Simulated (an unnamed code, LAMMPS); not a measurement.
# Amorphous polyisobutylene (as short chains C18H38) at 500 K (224 atoms): cost and accuracy of settings, part 2 of 2

One fixed geometry of amorphous polyisobutylene (as short chains C18H38) at 500 K (224 atoms) is solved on a ladder of settings. A setting counts as converged where the r.m.s. difference of forces stays under 1 % of the r.m.s. force.

unnamed code; Kohn-Sham DFT, PBE+D3(BJ), PAW (set soft_2), plane waves.

The cell: 72 C and 152 H. The network of contacts between molecules at the start is that of the classical potential that made the cell. The density was typed from a rule of thumb and may lie off the real one at this temperature. Sampling is at Γ alone, for a cell whose shortest periodic width is 13 Å.

So far. Step 4 (Functional BLYP+D3(BJ)): Forces differ from the reference by 121 meV/Å r.m.s., 12 % of their size; the pressure by +0.062 GPa and the gap by +0.093 eV. Step 5 (Dispersion D4): Forces differ from the reference by 4.1 meV/Å r.m.s., 0.41 % of their size; the pressure by +0.10 GPa.

**6. Spin polarised**

Spin is switched on, but no starting moments are typed.

This step: Kohn-Sham DFT, PBE+D3(BJ), PAW (set soft_2), plane waves (unnamed code).

input.yaml

```yaml
crystal:
  lattice:
    - [12.9521, 0.0, 0.0]
    - [0.0, 12.9521, 0.0]
    - [0.0, 0.0, 12.9521]
  atoms:
    [... the 224 atom lines of step 3 ...]
kpoints:
  mp_grid: { grid: [1, 1, 1] }
hamiltonian:
  xc: pbe
  dispersion: d3bj
scf:
  occupations: { method: gaussian, width: 0.025 }
  lower_state_search: "off"
output:
  forces: true
  stress: true
  populations: true
  dos:
    method: { smearing: { sigma: 0.1 } }
    de: 0.1
    projected: { site_lists: { C: [C], H: [H] } }
  eigenvalues: true
magnetization:
  spin_polarized: true
```

Launch:

```sh
> dft run input.yaml --threads 4 --pin off --max-ram 8192MiB --backend cpu --events-out ev --progress --plain --runs-dir out
```

Numbers of over 12 decimals in the logs are rounded to 6 here.

The log of the run:

```text
[...]
Crystal: 224 atoms, lattice volume = 2172.804 Å³
Basis set: ecut = 420 eV, 42499 PW (Γ), exchange–correlation on 180×180×180 points (8 copies of the dense FFT grid, shifted against one another)
Bands: 444, of which v1, the nominal top of the filled ones, is band 220 counted from 1 (219 counted from 0)
Symmetry: 1 space group operations
[...]
k-points: 1
[...]
SCF iter   1: F=—  HF=-20624.079719 eV  |F-HF|=—  |Δ(HF+E_count)|=         —  Δρ=5.72e-2 (↑5.72e-2 ↓5.72e-2)  dr2=3.27e2  dr2_m=0.00e0  M=0.000 μB ∫|m|=0.000 μB  β_m=0.30  ethr=3.10e-3  ⟨swp⟩=6.0  Hψ=2109  notcnv=0  defer=43
[...]
spin=Collinear: Resta preconditioning applied to the charge; magnetization (m = ρ↑ − ρ↓) channel mixes plain (no charge-response kernel on spin).
SCF iter   2: F=—  HF=-20549.836620 eV  |F-HF|=—  |Δ(HF+E_count)|=    7.42e1  Δρ=3.53e-2 (↑3.53e-2 ↓3.53e-2)  dr2=1.06e2  dr2_m=0.00e0  M=0.000 μB ∫|m|=0.000 μB  β_m=0.48  ethr=3.10e-3  ⟨swp⟩=3.0  Hψ=745  notcnv=0  defer=217
SCF iter   3: F=—  HF=-20515.217905 eV  |F-HF|=—  |Δ(HF+E_count)|=    3.46e1  Δρ=8.88e-3 (↑8.88e-3 ↓8.88e-3)  dr2=4.73e0  dr2_m=0.00e0  M=0.000 μB ∫|m|=0.000 μB  β_m=0.60  ethr=3.10e-3  ⟨swp⟩=6.0  Hψ=625  notcnv=0  defer=217
[...]
SCF iter  10: F=—  HF=-20514.187674 eV  |F-HF|=—  |Δ(HF+E_count)|=   4.56e-7  Δρ=1.03e-6 (↑1.03e-6 ↓1.03e-6)  dr2=1.13e-7  dr2_m=0.00e0  M=0.000 μB ∫|m|=0.000 μB  β_m=0.76  ethr=3.60e-10  ⟨swp⟩=2.0  Hψ=447  notcnv=0  defer=217
SCF iter  11: F=-20514.187674 eV  HF=-20514.187674 eV  |F-HF|=2.84e-9  |Δ(HF+E_count)|=   4.66e-9  Δρ=2.64e-7 (↑2.64e-7 ↓2.64e-7)  dr2=7.88e-9  dr2_m=0.00e0  M=0.000 μB ∫|m|=0.000 μB  ethr=2.27e-11  ⟨swp⟩=19.0  Hψ=3183  notcnv=0
SCF 1 converged in 11 iterations: F = -20514.187674 eV  dr2 = 7.88e-9
[...]
SCF converged after 11 iterations
Magnetization: 0.0000 μB (220.0000 up, 220.0000 down)
Absolute magnetization: 0.0000 μB (∫|ρ↑−ρ↓|)
[...]
Per-site moments (μB) at R_I (Å): [(0.0, 0.449217), (0.0, 0.424923), (0.0, 0.608729), (0.0, 0.444164), (0.0, 0.453875), (0.0, 0.438675), (0.0, 0.644631), (0.0, 0.446541), [...]
Free energy (F): -20514.187674 eV
[...]
Internal energy: -20514.187674 eV  (E = F + TS)
E sigma→0 (E₀):  -20514.187674 eV
Fermi energy:    0.532250 eV
[...]
Σ components = -20514.187674   (vs F -20514.187674, Δ=0.00e0)
--- Forces (eV/Å), atoms counted from 1 ---
  atom   1  C     -2.04508370     0.67576874    -0.90969968
  atom   2  C      1.37187517     0.51738230     2.24265106
  atom   3  C      0.64456556    -1.00748560    -0.34810579
  atom   4  C     -1.03216190     1.55123749    -0.31923280
[...]
atom 224  H     -0.07077702     1.94209238     0.82785932
  max |Σ_I F_I| component: 1.94e-5 eV/Å
--- Stress (GPa, compression-positive) ---
        1.711344      -0.509436      -0.795705
       -0.509436       1.041751       0.158604
       -0.795705       0.158604       2.107124
  P = ⅓ Tr σ = 1.6201 GPa (16.201 kbar)
--- Band table (eV) ---
[...]
--- Löwdin populations: 224 sites ---
  site symbol       q [e]    m [muB]
     0      C      4.4445     0.0000
     1      C      4.3045     0.0000
     2      C      3.9106     0.0000
[...]
223      H      0.8058     0.0000
  spilling = 0.011011 (of n_electrons = 440.000000)
```

The job ended after 45 s (4 threads of Arm Neoverse V2, shared host; peak memory 3.2 GiB; 2.9 min of CPU time).

The program notes that spin was on with no starting moments.

Keys that differ from the reference: magnetization.spin_polarized = true and scf.lower_state_search = "off".

Forces differ from the reference by 0.006 meV/Å r.m.s., 6.0e-4 % of their size. The run ended on the unpolarised solution; from a start without moments that doesn't show that none is preferred.

Read from the output:

```
free energy                                      : -20514.1877 eV
free energy per atom                             : -91.5812 eV/atom
SCF cycles                                       : 11
pressure                                         : 1.62 GPa
r.m.s. force component                           : 1 eV/Å
longest force                                    : 4.403 eV/Å
Fermi energy                                     : 0.5323 eV
gap (highest filled to lowest empty level) : 4.961 eV
spilling of the projection                       : 0.01101
```

Length of the force by element:

```csv
element,coordination,atoms,mean length of the force (eV/Å),spread,least,most
C,all,72,2.13,0.864,0.503,4.40
H,all,152,1.20,0.684,0.301,3.85
```

Löwdin charges by element (they lack the spilled electrons, 0.022 e an atom on average):

| element | coordination | atoms | mean charge (e) | spread | least | most |
| --- | --- | --- | --- | --- | --- | --- |
| C | all | 72 | -0.299 | 0.219 | -0.507 | 0.0964 |
| H | all | 152 | 0.173 | 0.0155 | 0.133 | 0.207 |

Density of states as counts of states in windows of 1 eV (from the Fermi level), total and the larger projections:

```csv
from (eV),to (eV),total up,total down,C p,H s,C s
-14,-13,15.2,15.2,6.2,9.4,14.3
-13,-12,16.8,16.8,6.3,10.2,16.5
-12,-11,4.0,4.0,2.0,2.6,3.4
-11,-10,1.7,1.7,1.6,0.7,1.0
-10,-9,9.9,9.9,9.5,4.8,5.1
-9,-8,4.9,4.9,5.1,2.6,1.9
-8,-7,24.1,24.1,33.9,12.2,1.3
-7,-6,25.5,25.5,34.4,15.0,0.8
-6,-5,27.9,27.9,35.9,18.7,0.8
-5,-4,34.5,34.5,44.4,23.4,0.6
-4,-3,27.5,27.5,39.3,14.5,0.9
-3,-2,8.0,8.0,12.3,3.4,0.3
-2,2,0.0,0.0,0.0,0.0,0.0
2,3,1.0,1.0,0.1,0.8,0.5
3,4,12.8,12.8,3.1,9.1,3.6
4,5,18.7,18.7,6.5,12.6,3.8
```

Between -18 and -14 eV lie 40 more states.

The levels nearest the highest filled one (over half full), pooled over k-points and spins:

```csv
level less the highest filled one (eV),occupation
-0.155,1
-0.155,1
-0.0723,1
-0.0723,1
0,1
0,1
4.96,0
4.96,0
5.62,0
5.62,0
5.69,0
5.69,0
```

**7. Cutoff 250 eV**

The basis is cut, and this run measures the price in accuracy. It goes from 420 to 250 eV.

input.yaml, the sections that differ from step 6:

```yaml
scf:
  occupations: { method: gaussian, width: 0.025 }
output:
  forces: true
  stress: true
  populations: true
  dos:
    method: { smearing: { sigma: 0.08 } }
    de: 0.1
    projected: { site_lists: { C: [C], H: [H] } }
  eigenvalues: true
basis:
  ecutwfc: "250 eV"
# crystal, kpoints, hamiltonian: as in step 6
# magnetization: removed
```

The log of the run:

```text
Warning: basis.ecutwfc = 250 eV is below the records' recommended 420 eV, and the density's cutoff is lower with it unless basis.ecutrho_ratio is high enough to keep the records' density cutoff: compare with a run at a higher cutoff
[...]
Crystal: 224 atoms, lattice volume = 2172.804 Å³
Basis set: ecut = 250 eV, 19549 PW (Γ), exchange–correlation on 144×144×144 points (8 copies of the dense FFT grid, shifted against one another)
Bands: 444, of which v1, the nominal top of the filled ones, is band 220 counted from 1 (219 counted from 0)
Symmetry: 1 space group operations
[...]
k-points: 1
[...]
SCF iter   1: F=—  HF=-20467.382042 eV  |F-HF|=—  |Δ(HF+E_count)|=         —  Δρ=1.60e-2  dr2=2.02e0  ethr=1.77e-3  ⟨swp⟩=5.0  Hψ=1797  notcnv=0  defer=203
[...]
SCF iter   9: F=-20467.805914 eV  HF=-20467.805914 eV  |F-HF|=1.03e-9  |Δ(HF+E_count)|=   3.56e-8  Δρ=4.99e-7  dr2=7.88e-9  ethr=2.27e-11  ⟨swp⟩=17.0  Hψ=2895  notcnv=0
SCF 1 converged in 9 iterations: F = -20467.805914 eV  dr2 = 7.88e-9
[...]
SCF converged after 9 iterations
Free energy (F): -20467.805914 eV
[...]
Internal energy: -20467.805914 eV  (E = F + TS)
E sigma→0 (E₀):  -20467.805914 eV
Fermi energy:    0.544466 eV
[...]
--- Forces (eV/Å), atoms counted from 1 ---
  atom   1  C     -1.92962852     0.62922196    -0.82292837
  atom   2  C      1.32879347     0.48866276     2.02413897
  atom   3  C      0.78816491    -1.27767272    -0.61881376
  atom   4  C     -1.40304885     1.56076906    -0.40087962
  atom   5  C      0.44349250     1.71057750     2.18514409
  atom   6  C     -0.41356200     0.34016604    -0.76266154
  atom   7  C     -0.00621903     1.00312454     1.24303467
  atom   8  C     -0.81450409    -1.36571062    -1.65640776
  atom   9  C      1.57739884    -1.01053967    -1.55059499
  atom  10  C     -1.47441403    -0.43681694     0.68474935
  atom  11  C     -0.71693371     0.91841211     0.85860075
  atom  12  C      0.18681559    -0.57243898     0.84728697
  atom  13  C      1.84061250    -1.31774891    -1.64084233
  atom  14  C      0.83053193    -1.48081737    -0.10946319
[...]
atom 223  H      0.84276072     0.26379577     0.84292826
  atom 224  H     -0.06652099     2.01224423     0.83990644
  max |Σ_I F_I| component: 4.80e-5 eV/Å
--- Stress (GPa, compression-positive) ---
        3.684695      -0.432387      -0.815328
       -0.432387       2.914173       0.159536
       -0.815328       0.159536       4.003691
  P = ⅓ Tr σ = 3.5342 GPa (35.342 kbar)
--- Band table (eV) ---
[...]
--- Löwdin populations: 224 sites ---
  site symbol       q [e]
     0      C      4.4469
     1      C      4.3061
     2      C      3.9072
[...]
223      H      0.8053
  spilling = 0.010957 (of n_electrons = 440.000000)
```

Wall time 23 s (4 threads); peak memory 1.6 GiB.

The program notes that the cutoff lies under the one recommended for these potentials.

Forces differ from the reference by 141 meV/Å r.m.s., 14 % of their size, far over a tolerance of 1 %; the energy by +207 meV/atom, the pressure by +1.9 GPa and the gap by -0.037 eV. The setting is coarser than the default on purpose.

**8. All settings compared**

Differences are against the plane-wave reference (Kohn-Sham DFT, PBE+D3(BJ), PAW (set soft_2), plane waves), whose r.m.s. force component is 1.00 eV/Å. Energies are set beside the reference only for runs with its functional, potentials and electron count. The program adds a Pulay correction for the finite basis to its stress, so pressure follows the cutoff otherwise than in a code without one. Times are for 4 threads of Arm Neoverse V2, shared host. The reference's time includes ELF and grids, which some other runs skip.

```csv
run,"Δ force, r.m.s. (meV/Å)",share of r.m.s. force (%),Δ energy (meV/atom),Δ pressure (GPa),Δ gap (eV),cycles,time,host memory (GiB)
reference,-,-,-,-,-,9,46 s,2.8
functional BLYP+D3(BJ),121,12.1,-,0.0624,0.0932,9,39 s,2.8
dispersion D4,4.06,0.405,-,0.100,0,9,47 s,2.8
spin polarised §,0.006,6.0e-4,0,0,0,11,45 s,3.2
cutoff 250 eV,141,14.1,207,1.91,-0.0373,9,23 s,1.6
```

§ No starting moments were typed, so this run doesn't test for magnetism.

**9. What the reference run shows**

The comparisons rest on this run, so its electronic structure is set out here.

Length of the force by element:

| element | coordination | atoms | mean length of the force (eV/Å) | spread | least | most |
| --- | --- | --- | --- | --- | --- | --- |
| C | all | 72 | 2.13 | 0.864 | 0.503 | 4.40 |
| H | all | 152 | 1.20 | 0.684 | 0.301 | 3.85 |

Löwdin charges by element (they lack the spilled electrons, 0.022 e an atom on average):

```csv
element,coordination,atoms,mean charge (e),spread,least,most
C,all,72,-0.299,0.219,-0.507,0.0964
H,all,152,0.173,0.0155,0.133,0.207
```

Density of states as counts of states in windows of 1 eV (from the Fermi level), total and the larger projections:

| from (eV) | to (eV) | total | C p | H s | C s |
| --- | --- | --- | --- | --- | --- |
| -14 | -13 | 30.7 | 6.3 | 9.5 | 14.4 |
| -13 | -12 | 33.3 | 6.3 | 10.2 | 16.4 |
| -12 | -11 | 8.0 | 2.0 | 2.6 | 3.4 |
| -11 | -10 | 3.3 | 1.6 | 0.7 | 1.0 |
| -10 | -9 | 19.7 | 9.5 | 4.8 | 5.1 |
| -9 | -8 | 9.7 | 5.0 | 2.6 | 1.9 |
| -8 | -7 | 48.2 | 33.8 | 12.2 | 1.3 |
| -7 | -6 | 51.3 | 34.6 | 15.1 | 0.8 |
| -6 | -5 | 55.9 | 35.9 | 18.7 | 0.8 |
| -5 | -4 | 69.0 | 44.4 | 23.5 | 0.6 |
| -4 | -3 | 55.0 | 39.3 | 14.5 | 0.9 |
| -3 | -2 | 16.1 | 12.3 | 3.4 | 0.3 |
| -2 | 2 | 0.0 | 0.0 | 0.0 | 0.0 |
| 2 | 3 | 2.0 | 0.1 | 0.8 | 0.5 |
| 3 | 4 | 25.5 | 3.1 | 9.1 | 3.6 |
| 4 | 5 | 37.3 | 6.4 | 12.6 | 3.8 |

The curve was stored every 0.10 eV, coarse against its broadening of 0.08 eV, so these counts are rough.

Between -18 and -14 eV lie 40 more states.

The levels nearest the highest filled one (over half full), pooled over k-points and spins:

```csv
level less the highest filled one (eV),occupation
-0.413,2
-0.280,2
-0.214,2
-0.155,2
-0.0723,2
0,2
4.96,0
5.62,0
5.69,0
5.76,0
5.80,0
5.83,0
```

Electrostatic potential energy in the bc plane at fractional x = 0.203, with atoms of C and H within 0.2 Å of it. With pseudopotentials it is smooth inside the atoms' cores, unlike the true potential.

Ten even steps from '0' (-42 eV) to '9' (4 eV), each cell a mean:
```
87899999999999999999999998668999999867
52479999999976899999999994003769999856
63468888899986899987789985115658999999
98878731389999999961027623679999999999
99999600179999999960017100489999999999
99999866788878999953688744799999999999
99999999997212799976999999999999999999
99999999975102799999999999999999999999
99999999942778999999999999999999999999
99999999998999999999999999999999999999
99997789999999999999999999999999999999
99972127899999999999999999999999999836
89861015149999999999996599999999999735
48544578789999999999998899998679998300
67103899999999999999999999972016888522
98645799999999999982599999972117889988
99841379999999999985799999998779999999
97442432899999999999999999888999999999
97378876999999999999999976326899999999
99999999999999999999999985003799999999
99999999999999999999999998664289999999
99999999999999999999999999998899999999
99999999999999999999999999999999999999
99999999999999999999999999999999999999
```
Columns run along b (13.0 Å; values clipped at the 3rd and 97th percentile), rows up along c (13.0 Å). Atoms in or near the plane, at fractional coordinates: C at (0.13, 0.48), C at (0.96, 0.41), C at (0.77, 0.36), H at (0.05, 0.23), H at (0.18, 0.25), H at (0.22, 0.47), H at (0.95, 0.49), H at (0.76, 0.13), H at (0.51, 0.33), C at (0.18, 0.81), C at (0.52, 0.82), C at (0.64, 0.80), C at (0.70, 0.91), H at (0.25, 0.64) and more.

Valence density in the bc plane at fractional x = 0.203, with atoms of C and H within 0.2 Å of it. It is the smooth field of the valence electrons, not physical close to the nuclei.

Values in e/Å³, 13 rows by 16 columns, each cell a mean:
```
0.8 0.5 0.1 0.0 0.1 0.3 0.1 0.1 0.1 0.1 0.5 1.2 0.5 0.1 0.1 0.7
0.9 0.9 0.6 0.8 0.2 0.4 0.2 0.3 0.9 0.5 1.0 1.3 0.7 0.1 0.0 0.2
0.1 0.2 1.1 1.3 0.4 0.2 0.1 0.5 1.6 1.2 1.5 0.5 0.1 0.0 0.0 0.0
0.0 0.1 0.3 0.3 0.8 1.3 0.3 0.3 0.5 0.2 0.4 0.2 0.1 0.0 0.0 0.0
0.0 0.0 0.0 0.2 1.1 0.7 0.2 0.0 0.0 0.0 0.0 0.1 0.0 0.0 0.0 0.0
0.0 0.3 0.5 0.1 0.1 0.0 0.0 0.0 0.0 0.0 0.0 0.0 0.0 0.0 0.0 0.1
0.3 0.9 1.5 1.0 0.2 0.0 0.0 0.0 0.1 0.3 0.1 0.1 0.1 0.1 0.3 1.1
1.0 1.3 0.8 0.3 0.1 0.0 0.0 0.0 0.1 0.2 0.1 0.5 1.1 0.4 0.6 1.6
0.4 1.2 0.7 0.1 0.0 0.0 0.0 0.3 0.8 0.1 0.1 0.6 1.3 0.6 0.3 0.4
0.4 1.2 1.2 0.5 0.0 0.0 0.0 0.1 0.2 0.1 0.3 0.6 0.4 0.1 0.1 0.1
0.1 0.2 0.1 0.1 0.0 0.0 0.0 0.0 0.0 0.1 0.9 1.6 0.8 0.1 0.1 0.1
0.0 0.0 0.0 0.0 0.0 0.0 0.0 0.0 0.0 0.0 0.1 0.4 0.5 0.0 0.0 0.0
0.1 0.0 0.0 0.0 0.0 0.0 0.0 0.0 0.1 0.0 0.1 0.1 0.0 0.0 0.0 0.1
```
Columns run along b (13.0 Å), rows up along c (13.0 Å). Atoms in or near the plane, at fractional coordinates: C at (0.13, 0.48), C at (0.96, 0.41), C at (0.77, 0.36), H at (0.05, 0.23), H at (0.18, 0.25), H at (0.22, 0.47), H at (0.95, 0.49), H at (0.76, 0.13), H at (0.51, 0.33), C at (0.18, 0.81), C at (0.52, 0.82), C at (0.64, 0.80), C at (0.70, 0.91), H at (0.25, 0.64) and more.

Mean Löwdin charges: C -0.30, H +0.17 e (they miss 1.1 % of the electrons, so they add up to more than the cell's charge). The largest share in the top eV of filled states is C p (75 % of the projected weight), and in the lowest eV of empty states H s (58 % of the projected weight).

**10. Distances and neighbours**

These statistics describe the geometry on which the runs were made.

Density 0.778 g/cm³, 9.7 Å³ an atom.

Pair distribution functions g(r), in bins of 0.2 Å:

```csv
r (Å),total,H-H,H-C,C-C
1.00,2.47,0.00,5.65,0.00
1.20,1.91,0.00,4.37,0.00
1.40,0.14,0.00,0.00,1.38
1.60,1.15,0.66,0.00,8.18
1.80,1.17,2.54,0.00,0.00
2.00,0.53,0.56,0.62,0.00
2.20,1.47,0.90,2.42,0.00
2.40,1.05,1.18,0.62,2.38
2.60,1.52,1.04,1.68,2.96
2.80,1.04,0.73,1.46,0.64
3.00,0.91,0.78,1.19,0.29
3.20,0.78,0.76,0.71,1.14
3.40,1.11,0.98,1.30,0.87
3.60,1.02,1.42,0.75,0.44
3.80,0.87,1.27,0.54,0.46
4.00,0.86,1.01,0.76,0.59
4.20,0.87,0.92,0.94,0.32
4.40,0.91,0.95,0.95,0.60
4.60,0.91,0.88,0.90,1.09
4.80,0.96,0.93,0.99,0.95
5.00,1.00,1.13,0.93,0.78
5.20,0.98,0.97,1.05,0.69
5.40,0.95,0.93,0.99,0.89
5.60,0.94,0.94,0.97,0.84
5.80,0.95,0.95,0.94,0.96
6.00,1.04,1.00,1.02,1.26
6.20,1.02,1.07,0.97,0.98
6.40,0.94,0.98,0.94,0.77
```

Bonds by pair of elements; cutoffs follow the first minimum of g(r), held within bounds set by covalent radii, and pairs that aren't listed don't count as bonded:

| pair A-B | cutoff (Å) | bonds | mean length (Å) | spread (Å) | shortest (Å) | B about A | A about B |
| --- | --- | --- | --- | --- | --- | --- | --- |
| H-C | 1.34 | 152 | 1.10 | 0.037 | 1.01 | 1 | 2.11 |
| C-C | 1.85 | 68 | 1.54 | 0.039 | 1.45 | 1.89 | 1.89 |

How many atoms have how many bonded neighbours:

```
element  mean    1   4
      C     4    0  72
      H     1  152   0
```

Bond angles (no mean is given where the spread exceeds 20°):

```
angle  count  mean (°)  spread (°)
C-C-H    184       110         5.2
H-C-H    136       108         5.9
C-C-C    112       111         6.4
```

With the cutoffs above, all C atoms have 4 and all H atoms have 1 bonded neighbour. The C-C-H angle averages 110° with a spread of 5°.

Local excerpt of 15 atoms (numbers count through the whole input) about C114, which bears the longest force; x, y, z are measured from there.

```
atom      x      y      z  distance (Å)  bonds  Löwdin charge (e)     Fx     Fy  Fz (eV/Å)
C114   0.00   0.00   0.00          0.00      4              -0.27  -4.03  -1.39      -1.08
H134   0.96   0.40   0.24          1.07      1               0.17   0.67   0.04       0.53
H135  -0.49  -0.80   0.66          1.14      1               0.15   1.42   1.02       0.09
C113   0.03  -0.78  -1.35          1.56      4              -0.48   0.47  -0.45       1.58
C115  -1.13   1.15   0.04          1.61      4               0.09   2.37   0.41       0.98
H133   0.37  -0.14  -2.11          2.14      1               0.20   0.20   1.21      -1.82
H131   0.84  -1.50  -1.27          2.14      1               0.18   0.07  -0.45       0.08
H132  -0.89  -1.32  -1.61          2.26      1               0.17   0.13   0.32       0.08
H148   0.92   0.00   2.16          2.35      1               0.15   0.09   1.62       1.24
C118  -1.39   1.47   1.53          2.54      4              -0.29  -1.32  -0.26       1.10
C117  -0.66   2.37  -0.67          2.55      4              -0.46   2.08  -0.43      -0.87
C116  -2.34   0.73  -0.72          2.56      4              -0.45  -0.54  -1.83       0.08
H139  -0.57   1.97  -1.68          2.65      1               0.17   0.21   0.57      -0.81
H136  -2.66  -0.22  -0.23          2.68      1               0.17  -0.77   0.58      -0.53
H141   0.37   2.69  -0.39          2.74      1               0.17  -0.68   0.17      -0.08
```

The column of bonds counts only the pairs H-C within 1.34 Å, C-C within 1.85 Å; other neighbours, such as metal atoms beside each other in a compound, aren't counted, and periodic images can show an atom twice.

**11. Summary of results**

```yaml
free_energy_per_atom: -91.5812 eV/atom
pressure: 1.62 GPa
r_m_s_force_component: 1 eV/Å
spacing_of_highest_filled_and_lowest_empty_level: 4.961 eV
wall_time_of_the_5_dft_runs: 3.3 min
```

In words: No finished run tests a higher cutoff or a denser k-mesh on its own, so convergence there is open. Of the numerical variants, cutoff 250 eV (14 %) lies over 1 %. Among the changes of functional, dispersion, potentials or spin set against this reference that can be judged, functional BLYP+D3(BJ) moves the forces most, by 121 meV/Å r.m.s. (12 %). Left aside here: spin polarised (0.006 meV/Å).

Between filled and empty levels lie 4.96 eV (at Γ alone); a semilocal functional tends to put such gaps too low. In a disordered cell it changes from sample to sample, and tail or defect levels can set it. With the cutoffs above, all C atoms have 4 and all H atoms have 1 bonded neighbour.

Caveats: In the spin-polarised runs the search for a state of lower energy was switched off. The force components of 1.0 eV/Å r.m.s. hold both thermal displacement and the mismatch between the potential that made the cell and DFT, above all in bond lengths inside molecules. The pressure of 1.6 GPa is that of one thermal frame, in which the classical model's bond lengths enter as well as the volume, without the kinetic term and with the strain of bonds inside molecules.

[Logs are printed without paths, hosts, clocks, repeated set-up lines and the standing remarks that a program may print on its own settings, such as how far it seeks lower states.]

[Hosts, paths, dates, database ids (printed as entryN), source tags and the programs' standing remarks are cut or masked in the printed files.]
